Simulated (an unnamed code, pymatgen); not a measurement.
**Powder indexing, worked**

Radiation: neutrons of λ = 1.1545 Å. One phase. Its formula is Lu3Au.

The pattern is calculated, not measured: kinematic powder neutron diffraction, constant wavelength, bound coherent scattering lengths of natural elements, Lorentz factor 1/(sin² θ cos θ), nuclear scattering alone (pymatgen; no thermal factor). Listed are all lines between 1° and 80°, the first 9.

2θ in degrees (relative intensity): 25.021 (100), 28.970 (57), 41.431 (59), 49.012 (88), 51.345 (27), 60.033 (16), 66.068 (55), 68.014 (53), 75.567 (46)

Find the lattice, the cell and the symmetry.

Take 1/d² = (2 sin θ/λ)² for each line. The values are whole multiples N of one number, 0.046938 Å⁻², so the metric is cubic with N = h² + k² + l².

```
2θ (°)  1/d² (Å⁻²)   N  hkl  a = d√N (Å)
25.021     0.14082   3  111       4.6156
28.970     0.18776   4  200       4.6157
41.431     0.37550   8  220       4.6157
49.012     0.51633  11  311       4.6157
51.345     0.56325  12  222       4.6157
60.033     0.75101  16  400       4.6157
66.068     0.89183  19  331       4.6157
68.014     0.93876  20  420       4.6157
75.567     1.12652  24  422       4.6157
```

Cell: a = 4.6157 Å; volume 98.3 Å³.

A caution: the listed lines alone also index on a primitive cell 4 times smaller. The lines that need the cell above are too weak to be listed or lie outside the range, so it follows only from the chemistry or from better data.

In the true cell: In the true structure no condition holds for general hkl: the lattice is primitive. The space group sets no further condition on zones or rows. Absences alone leave P23, Pm-3, P432, P-43m and Pm-3m; intensities must choose among them. The listed lines don't settle it: they also obey conditions that the true group lacks (for one, hkl: h, k, l all odd or all even), since the lines that break them are weak, overlapped or out of range. Groups such as F23, Fm-3, F432, F-43m, Fm-3m, Pn-3, Pn-3m and Pa-3, each with conditions of its own, can't be excluded from this list.

In the model, 1 formula unit of Lu3Au fills the cell, 24.6 Å³ a site, density 12.19 g/cm³.

Structure used (Lu3Au, Pm-3m (no. 221)):

```
site  atom    x    y  z
  1a    Au    0    0  0
  3c    Lu  1/2  1/2  0
```

The structure is made up (other elements in a known structure type) and was relaxed with DFT (PBE) in that symmetry; it need not be stable.

Wall times of the underlying runs (Lu3Au), all on 4 threads of Intel Xeon Platinum 8375C at 2.90GHz (Ice Lake), shared host:

| program | run | level | atoms | k-mesh | cutoff | wall time |
| --- | --- | --- | --- | --- | --- | --- |
| pymatgen | neutron powder pattern | – | – | – | – | 1.2 s |
| unnamed code | cell relaxation | PBE | 4 | 6×6×6 | 420 eV | 9.6 s |

[Logs are printed without paths, hosts, clocks, repeated set-up lines and the standing remarks that a program may print on its own settings, such as how far it seeks lower states.]

[A formula made up here can match a known compound.]
